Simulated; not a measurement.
Computed results, one entry a study.

A hypothetical structure for Sc2TiTl2InRh2. It takes space group Pmmm (No. 47, orthorhombic). Conventional cell: a = 3.716 Å, b = 4.585 Å, c = 9.444 Å, α = 90.00°, β = 90.00°, γ = 90.00°. Tl has 4 Tl at 2.95 Å and 4 Sc at 3.32 Å and 4 Rh at 3.36 Å nearest. Tl has 4 Tl at 2.95 Å and 4 Sc at 3.04 Å nearest. Nearest to In lie 4 Ti at 2.95 Å and 4 Sc at 2.97 Å and 4 Rh at 2.99 Å. Nearest to Rh lie 2 Ti at 2.67 Å and 4 Sc at 2.98 Å and 2 In at 2.99 Å. Nearest to Ti lie 4 Rh at 2.67 Å and 4 In at 2.95 Å and 4 Sc at 3.26 Å. Nearest to Sc lie 2 In at 2.97 Å and 4 Rh at 2.98 Å and 4 Tl at 3.04 to 3.32 Å and 2 Ti at 3.26 Å. Farther neighbours are not listed. The calculation used DFT, PBE, plane-wave PAW, files of the set soft_1, scalar-relativistic, no spin, cell and ions relaxed at zero pressure; PAW set soft_1 (and 1 further level or step), with cutoff 420 eV, 6×6×3 k-mesh, Fermi-Dirac occupations, smearing width 0.05 eV, PAW set soft 1 in one of its runs. The space group, relaxed is Pmmm and the conventional cell is a = 3.716, b = 4.585, c = 9.444 Å; α = 90.0°, β = 90.0°, γ = 90.0°. The volume per atom is 20.11 Å³ (guess 20.02). It took 2 runs, 26 s in all on 4 threads of AMD EPYC 9B45 (Zen 5), shared host (the runs of this entry). Sc2TiTl2InRh2 relaxes to Pmmm with a = 3.716, b = 4.585 and c = 9.444 Å. The guessed volume was near the relaxed one. Bands cross the Fermi level, so it is a metal or semimetal at this level. The electron count is odd, which forces that without spin polarisation or a larger cell. Spin-orbit coupling is left out, which can matter for elements this heavy. The runs have no spin, and magnetism wasn't tested.

[Hosts, paths, dates, database ids (printed as entryN), source tags and the programs' standing remarks are cut or masked in the printed files.]
